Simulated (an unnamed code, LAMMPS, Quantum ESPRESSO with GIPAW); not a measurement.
# B16K2O25: from melt to NMR spectrum, part 2 of 3

LAMMPS, the unnamed code and Quantum ESPRESSO with GIPAW; PBE.

So far: A classical quench; Relaxing the model.

### 3. Electric field gradients

Quadrupolar couplings follow from the ground-state density, with its shape near the nuclei restored by PAW, so they come from a single point.

This step: DFT, PBE, plane waves, PAW, scalar-relativistic, field gradients; PAW set soft_1, on the relaxed atoms.

Contents of input.yaml:

```yaml
crystal:
  lattice:
    - [8.08695033, -1.76758008, -0.57111052]
    - [-1.76758008, 8.78396366, 0.45663022]
    - [-0.57111052, 0.45663022, 8.13504626]
  atoms:
    - { symbol: B, position: [0.67175613, 0.28366594, 0.55567179] }
    - { symbol: B, position: [0.47620962, 0.7048105, 0.81062343] }
[... 35 atom lines left out ...]
    - { symbol: O, position: [0.08678262, 0.90996006, 0.75347509] }
    - { symbol: O, position: [0.55867403, 0.7058672, 0.96950385] }
    - { symbol: O, position: [0.44962139, 0.48982887, 0.17986833] }
    - { symbol: O, position: [0.95433174, 0.40442058, 0.30944117] }
    - { symbol: O, position: [0.7080303, 0.40336587, 0.66048383] }
    - { symbol: O, position: [0.74779796, 0.58604938, 0.13089291] }
  symmetry: { detect: false }
kpoints:
  mp_grid: { grid: [2, 2, 2] }
scf:
  occupations: { method: fixed }
hamiltonian:
  xc: pbe
  pseudopotentials: { kind: paw, frozen_core: stored, paw: { folder: soft_1 } }
output:
  forces: true
  stress: true
  efg: { quadrupole_moments_barn: { B: 0.04059, K: 0.0603, O: -0.02558 } }
  write_density: true
  write_potential: true
  elf: true
  volumetric_format: npy
```

Started as:

```sh
$ dft run input.yaml --threads 4 --pin off --max-ram 14336MiB --backend cpu --events-out ev --progress --plain --runs-dir out
```

What it wrote:

```text
[... set-up, SCF cycles and energies left out ...]
--- PAW observables at the nuclei: V_zz in 10²¹ V/m², potentials from the cell's mean, atoms counted from 1 ---
  atom   1  B  V_zz =    +2.599740   η = 0.1160   by run symmetry: not_imposed   C_q = +2.5515 MHz
            electrostatic potential = -317.320715 V   contact ρ = none
  atom   2  B  V_zz =    +2.170956   η = 0.3890   by run symmetry: not_imposed   C_q = +2.1307 MHz
            electrostatic potential = -317.851119 V   contact ρ = none
  atom   3  B  V_zz =    +2.250052   η = 0.2233   by run symmetry: not_imposed   C_q = +2.2083 MHz
            electrostatic potential = -317.231435 V   contact ρ = none
  atom   4  B  V_zz =    +2.466381   η = 0.0791   by run symmetry: not_imposed   C_q = +2.4207 MHz
            electrostatic potential = -317.498108 V   contact ρ = none
  atom   5  B  V_zz =    +2.585511   η = 0.4788   by run symmetry: not_imposed   C_q = +2.5376 MHz
            electrostatic potential = -318.009461 V   contact ρ = none
  atom   6  B  V_zz =    +2.792341   η = 0.3281   by run symmetry: not_imposed   C_q = +2.7406 MHz
            electrostatic potential = -317.974106 V   contact ρ = none
  atom   7  B  V_zz =    +2.286978   η = 0.4953   by run symmetry: not_imposed   C_q = +2.2446 MHz
            electrostatic potential = -317.719216 V   contact ρ = none
  atom   8  B  V_zz =    +2.522746   η = 0.0673   by run symmetry: not_imposed   C_q = +2.4760 MHz
            electrostatic potential = -317.432390 V   contact ρ = none
  atom   9  B  V_zz =    +0.233981   η = 0.3647   by run symmetry: not_imposed   C_q = +0.2296 MHz
            electrostatic potential = -317.676330 V   contact ρ = none
  atom  10  B  V_zz =    +2.425956   η = 0.3500   by run symmetry: not_imposed   C_q = +2.3810 MHz
            electrostatic potential = -317.859702 V   contact ρ = none
  atom  11  B  V_zz =    +2.422974   η = 0.1930   by run symmetry: not_imposed   C_q = +2.3781 MHz
            electrostatic potential = -317.216827 V   contact ρ = none
  atom  12  B  V_zz =    +0.205376   η = 0.9314   by run symmetry: not_imposed   C_q = +0.2016 MHz
            electrostatic potential = -317.390492 V   contact ρ = none
  atom  13  B  V_zz =    +2.610814   η = 0.1206   by run symmetry: not_imposed   C_q = +2.5624 MHz
            electrostatic potential = -317.620383 V   contact ρ = none
  atom  14  B  V_zz =    +2.598187   η = 0.0540   by run symmetry: not_imposed   C_q = +2.5500 MHz
            electrostatic potential = -317.523988 V   contact ρ = none
  atom  15  B  V_zz =    +2.467606   η = 0.3765   by run symmetry: not_imposed   C_q = +2.4219 MHz
            electrostatic potential = -318.407975 V   contact ρ = none
  atom  16  B  V_zz =    +2.348354   η = 0.4567   by run symmetry: not_imposed   C_q = +2.3048 MHz
            electrostatic potential = -317.801254 V   contact ρ = none
  atom  17  K  V_zz =    -3.508977   η = 0.7708   by run symmetry: not_imposed   C_q = -5.1163 MHz
            electrostatic potential = -2061.912202 V   contact ρ = none
  atom  18  K  V_zz =    +2.620357   η = 0.9876   by run symmetry: not_imposed   C_q = +3.8206 MHz
            electrostatic potential = -2061.648408 V   contact ρ = none
  atom  19  O  V_zz =   +11.114542   η = 0.7632   by run symmetry: not_imposed   C_q = -6.8746 MHz
            electrostatic potential = -617.615266 V   contact ρ = none
  atom  20  O  V_zz =    +9.859999   η = 0.6965   by run symmetry: not_imposed   C_q = -6.0986 MHz
            electrostatic potential = -617.597881 V   contact ρ = none
  atom  21  O  V_zz =    +9.553518   η = 0.2454   by run symmetry: not_imposed   C_q = -5.9091 MHz
            electrostatic potential = -617.638318 V   contact ρ = none
  atom  22  O  V_zz =   -13.103134   η = 0.5563   by run symmetry: not_imposed   C_q = +8.1046 MHz
            electrostatic potential = -616.864323 V   contact ρ = none
  atom  23  O  V_zz =   +10.403147   η = 0.3387   by run symmetry: not_imposed   C_q = -6.4346 MHz
            electrostatic potential = -616.125454 V   contact ρ = none
  atom  24  O  V_zz =   +10.575117   η = 0.6988   by run symmetry: not_imposed   C_q = -6.5409 MHz
            electrostatic potential = -616.284968 V   contact ρ = none
  atom  25  O  V_zz =   +10.135463   η = 0.7379   by run symmetry: not_imposed   C_q = -6.2690 MHz
[...]
atom  26  O  V_zz =   +10.358492   η = 0.7687   by run symmetry: not_imposed   C_q = -6.4070 MHz
[...]
atom  27  O  V_zz =    +9.809410   η = 0.4436   by run symmetry: not_imposed   C_q = -6.0673 MHz
[...]
atom  28  O  V_zz =   +11.678769   η = 0.4546   by run symmetry: not_imposed   C_q = -7.2236 MHz
[...]
atom  29  O  V_zz =    +9.662369   η = 0.4803   by run symmetry: not_imposed   C_q = -5.9764 MHz
[...]
atom  30  O  V_zz =   +10.925863   η = 0.9084   by run symmetry: not_imposed   C_q = -6.7579 MHz
[...]
atom  31  O  V_zz =   +11.708037   η = 0.7068   by run symmetry: not_imposed   C_q = -7.2417 MHz
[...]
atom  32  O  V_zz =   +10.298296   η = 0.6562   by run symmetry: not_imposed   C_q = -6.3697 MHz
[...]
atom  33  O  V_zz =   +10.797350   η = 0.6812   by run symmetry: not_imposed   C_q = -6.6784 MHz
[...]
atom  34  O  V_zz =   +10.191557   η = 0.6292   by run symmetry: not_imposed   C_q = -6.3037 MHz
[...]
atom  35  O  V_zz =    +9.226196   η = 0.3443   by run symmetry: not_imposed   C_q = -5.7066 MHz
[...]
atom  36  O  V_zz =    +8.905912   η = 0.5990   by run symmetry: not_imposed   C_q = -5.5085 MHz
            electrostatic potential = -617.667055 V   contact ρ = none
  atom  37  O  V_zz =   +10.835701   η = 0.6815   by run symmetry: not_imposed   C_q = -6.7021 MHz
            electrostatic potential = -616.706872 V   contact ρ = none
  atom  38  O  V_zz =    +9.149515   η = 0.4906   by run symmetry: not_imposed   C_q = -5.6592 MHz
            electrostatic potential = -616.411242 V   contact ρ = none
  atom  39  O  V_zz =   +10.655900   η = 0.4046   by run symmetry: not_imposed   C_q = -6.5909 MHz
            electrostatic potential = -616.897748 V   contact ρ = none
  atom  40  O  V_zz =   +10.249339   η = 0.8461   by run symmetry: not_imposed   C_q = -6.3394 MHz
            electrostatic potential = -616.842931 V   contact ρ = none
  atom  41  O  V_zz =   +10.554634   η = 0.6661   by run symmetry: not_imposed   C_q = -6.5283 MHz
            electrostatic potential = -617.007032 V   contact ρ = none
  atom  42  O  V_zz =   +10.080855   η = 0.7070   by run symmetry: not_imposed   C_q = -6.2352 MHz
            electrostatic potential = -616.528590 V   contact ρ = none
  atom  43  O  V_zz =   +10.116719   η = 0.7901   by run symmetry: not_imposed   C_q = -6.2574 MHz
            electrostatic potential = -617.627893 V   contact ρ = none
--- Band table (eV; the first three rows and the last of 8) ---
[...]
```

The job ended after 27 s (4 threads of Arm Neoverse V1, shared host; peak memory 2 GiB; 1.7 min of CPU time).

The largest coupling is 8.1 MHz, on O22 (bridging B-O-B).

### 4. Ground state in pw.x

The magnetic response is built on the occupied wave functions of its own program, converged tightly since errors pass straight into the currents. One k-point at (¼, ¼, ¼) stands for the zone, which converges faster than Γ at the same cost.

A patched development version of Quantum ESPRESSO. The PAW files were made with ld1.x from the pslibrary 1.0.0 recipes, with GIPAW reconstruction switched on.

Contents of scf.in:

```
&control
  calculation = 'scf'
  prefix = 'x'
  outdir = './tmp/'
  pseudo_dir = './'
/
&system
  ibrav = 0
  nat = 43
  ntyp = 3
  ecutwfc = 50
  ecutrho = 330
  nbnd = 108
  nosym = .true.
/
&electrons
  conv_thr = 1.0d-09
  mixing_beta = 0.7
  electron_maxstep = 100
/
ATOMIC_SPECIES
  B 10.810 B.pbe-n-kjpaw_psl.1.0.0-gipaw.UPF
  K 39.098 K.pbe-spn-kjpaw_psl.1.0.0-gipaw.UPF
  O 15.999 O.pbe-n-kjpaw_psl.1.0.0-gipaw.UPF
CELL_PARAMETERS angstrom
  8.08695033 -1.76758008 -0.57111052
  -1.76758008 8.78396366 0.45663022
  -0.57111052 0.45663022 8.13504626
ATOMIC_POSITIONS crystal
  B 0.67175613 0.28366594 0.55567179
  B 0.47620962 0.70481050 0.81062343
  B 0.77275882 0.20577314 1.00172165
  B 0.77676076 0.32385954 0.27180461
  B 0.84609008 0.80940629 0.41648892
  B 0.58647553 0.59268254 0.08816245
  B 0.08640892 0.32504460 0.88414341
  B 0.77786771 0.57305577 0.64046506
  B 0.91079126 0.73143482 0.16157742
  B 0.23658636 0.25102709 0.44203532
  B 0.60103117 0.02098094 0.75913844
  B 0.22858903 0.47654432 0.61880254
  B 0.30208595 0.35345149 0.14884178
  B 0.05604316 0.98724661 0.60326783
  B 0.05303930 0.56076313 0.36403874
  B 0.96161442 0.78983782 0.85033113
  K 0.36649118 0.89510895 0.41964462
  K 0.32570209 1.06272518 -0.00337982
  O 0.28131490 0.39310748 0.50631987
  O 1.05544155 0.69468525 0.26264540
  O 0.16014999 0.58919563 0.51122272
  O 0.88778873 0.93808463 0.51936121
  O 0.65147336 0.07228092 0.91632008
  O 0.62429344 0.12226469 0.61678563
  O 0.20295227 0.10526704 0.54270482
  O 0.78213230 0.64882648 0.48472174
  O 0.70120745 0.23314784 0.13238171
  O 0.93942192 0.29200151 0.96648813
  O 0.23472188 0.23544377 0.27344883
  O 0.23472849 0.31768608 -0.01501559
  O 0.38434896 0.56899166 0.73032182
  O 0.50127556 0.85961528 0.72923373
  O 0.83719280 0.64899802 0.78672101
  O 0.08523661 0.36289001 0.71986830
  O 0.98621074 0.82493675 1.00984515
  O 0.87428838 0.84465170 0.25631119
  O 0.66042015 0.30106762 0.38578276
  O 0.08678262 0.90996006 0.75347509
  O 0.55867403 0.70586720 0.96950385
  O 0.44962139 0.48982887 0.17986833
  O 0.95433174 0.40442058 0.30944117
  O 0.70803030 0.40336587 0.66048383
  O 0.74779796 0.58604938 0.13089291
K_POINTS crystal
  1
  0.25 0.25 0.25 1
```

Started as:

```sh
$ mpirun -np 4 pw.x -in scf.in > scf.out
```

What it wrote:

```text
bravais-lattice index     =            0
     lattice parameter (alat)  =      15.6801  a.u.
     unit-cell volume          =    3703.6946 (a.u.)^3
     number of atoms/cell      =           43
     number of atomic types    =            3
     number of electrons       =       216.00
     number of Kohn-Sham states=          108
     kinetic-energy cutoff     =      50.0000  Ry
     charge density cutoff     =     330.0000  Ry
     scf convergence threshold =      1.0E-09
     mixing beta               =       0.7000
     number of iterations used =            8  plain     mixing
     Exchange-correlation= SLA-PW-PBX-PBC
                           (   1   4   3   4   0   0   0)
[...]
B                 3.00    10.81000     B ( 1.00)
     K                 9.00    39.09800     K ( 1.00)
     O                 6.00    15.99900     O ( 1.00)

     No symmetry found
[...]
number of k points=     1
[...]
Dense  grid:   374903 G-vectors     FFT dimensions: (  96, 100,  90)

     Smooth grid:   176913 G-vectors     FFT dimensions: (  72,  80,  72)

     Check: negative core charge=   -0.000004

     Initial potential from superposition of free atoms

     starting charge     215.9578, renormalised to     216.0000
     Starting wfcs are  180 randomized atomic wfcs

     Self-consistent Calculation

     iteration #  1     ecut=    50.00 Ry     beta= 0.70
     Davidson diagonalization with overlap
     ethr =  1.00E-02,  avg # of iterations =  2.0

     negative rho (up, down):  1.255E-04 0.000E+00

     total energy              =   -1449.82548168 Ry
     estimated scf accuracy    <       8.38230087 Ry

     iteration #  2     ecut=    50.00 Ry     beta= 0.70
     Davidson diagonalization with overlap
     ethr =  3.88E-03,  avg # of iterations =  5.0

     negative rho (up, down):  1.291E-04 0.000E+00

     total energy              =   -1453.95663541 Ry
     estimated scf accuracy    <       2.88996789 Ry

     iteration #  3     ecut=    50.00 Ry     beta= 0.70
     Davidson diagonalization with overlap
     ethr =  1.34E-03,  avg # of iterations =  4.0

     negative rho (up, down):  1.078E-05 0.000E+00

     total energy              =   -1454.01426496 Ry
     estimated scf accuracy    <       0.72804132 Ry

     iteration #  4     ecut=    50.00 Ry     beta= 0.70
     Davidson diagonalization with overlap
     ethr =  3.37E-04,  avg # of iterations =  6.0

     negative rho (up, down):  5.159E-04 0.000E+00

     total energy              =   -1454.56088724 Ry
     estimated scf accuracy    <       0.48225394 Ry

     iteration #  5     ecut=    50.00 Ry     beta= 0.70
     Davidson diagonalization with overlap
     ethr =  2.23E-04,  avg # of iterations =  4.0

     negative rho (up, down):  1.075E-03 0.000E+00

     total energy              =   -1454.62345871 Ry
     estimated scf accuracy    <       0.02107012 Ry

     iteration #  6     ecut=    50.00 Ry     beta= 0.70
     Davidson diagonalization with overlap
     ethr =  9.75E-06,  avg # of iterations = 15.0

     negative rho (up, down):  8.876E-04 0.000E+00

     total energy              =   -1454.74096958 Ry
     estimated scf accuracy    <       0.25332517 Ry

[...]
total energy              =   -1454.70367658 Ry
[...]
iteration # 29     ecut=    50.00 Ry     beta= 0.70
     Davidson diagonalization with overlap
     ethr =  6.84E-12,  avg # of iterations =  4.0

     negative rho (up, down):  7.145E-04 0.000E+00

     total energy              =   -1454.70367658 Ry
     estimated scf accuracy    <          5.6E-09 Ry

     iteration # 30     ecut=    50.00 Ry     beta= 0.70
     Davidson diagonalization with overlap
     ethr =  2.61E-12,  avg # of iterations =  4.0

     negative rho (up, down):  7.145E-04 0.000E+00

     total energy              =   -1454.70367659 Ry
     estimated scf accuracy    <          2.4E-09 Ry

     iteration # 31     ecut=    50.00 Ry     beta= 0.70
     Davidson diagonalization with overlap
     ethr =  1.13E-12,  avg # of iterations =  4.0

     negative rho (up, down):  7.146E-04 0.000E+00

     End of self-consistent calculation
     [one-electron energies left out]

!    total energy              =   -1454.70367659 Ry
     total all-electron energy =     -6970.182782 Ry
     estimated scf accuracy    <          6.5E-10 Ry

     The total energy is the sum of the following terms:
     one-electron contribution =    -693.75051345 Ry
     hartree contribution      =     451.03252275 Ry
     xc contribution           =    -258.48738886 Ry
     ewald contribution        =    -519.90912502 Ry
     one-center paw contrib.   =    -433.58917201 Ry

     convergence has been achieved in  31 iterations
[...]
JOB DONE.
```

[end of part 2 of 3]

[Banner, clock, file and message-heading lines were taken out of the pw.x and gipaw.x logs.]

[Logs are printed without paths, hosts, clocks, repeated set-up lines and the standing remarks that a program may print on its own settings, such as how far it seeks lower states.]

[Hosts, paths, dates, database ids (printed as entryN), source tags and the programs' standing remarks are cut or masked in the printed files.]

[Where a shifted k mesh is named, it is that of the shielding runs; field gradients and relaxations by the unnamed code can have run on the unshifted mesh.]

[This study's Quantum ESPRESSO runs used a patched development version (8.0dev).]
